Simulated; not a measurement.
Records of electronic-structure calculations.

```
In2Te2 bilayer (AB) in a perpendicular field
1.0
     4.24958    0.00000    0.00000
    -2.12479    3.68024    0.00000
     0.00000    0.00000   32.03194
Te In
4 4
Direct
  0.33333 0.66667 0.28097
  0.33333 0.66667 0.45210
  0.66667 0.33333 0.54774
  0.66667 0.33333 0.71903
  0.00000 0.00000 0.32376
  0.00000 0.00000 0.40913
  0.33333 0.66667 0.59086
  0.33333 0.66667 0.67623
# method: plane-wave DFT, LDA, built-in PAW (and 3 further levels or steps)
# program: unnamed code
# settings of one run: cutoff 420 eV, 12×12×1 k-mesh, smearing width 0.05 eV, 2 layers, stack In2Te2 bilayer (AB), PAW set soft 2
# cost: 10 runs, 14 min in all on 4 threads of Intel Xeon Platinum 8375C at 2.90GHz (Ice Lake), shared host (the runs of this entry)
# notes: The program’s warnings: xc potential rough in thin density. Semilocal functionals give gaps that are too small, and excitons are not included. The field series itself is without spin-orbit coupling.
# gap without field: 0.952 eV
# ionisation energy, upper face: 5.12 eV
# electron affinity, upper face: 4.17 eV
# step between the vacuum levels: -0.0540 eV
# equivalent conductor thickness, atoms held: 15.6 Å
# largest split over 2k that stays linear in k at 0 V/Å: 0.165 eV Å
# largest split over 2k that stays linear in k at 0.3 V/Å: 0.556 eV Å
```

[Logs are printed without paths, hosts, clocks, repeated set-up lines and the standing remarks that a program may print on its own settings, such as how far it seeks lower states.]

[Hosts, paths, dates, database ids (printed as entryN), source tags and the programs' standing remarks are cut or masked in the printed files.]

[Maps of the electrostatic potential energy from the program leave out the sawtooth potential of an applied field or a dipole correction, so their vacuum need not be flat; planar profiles and work functions include it.]
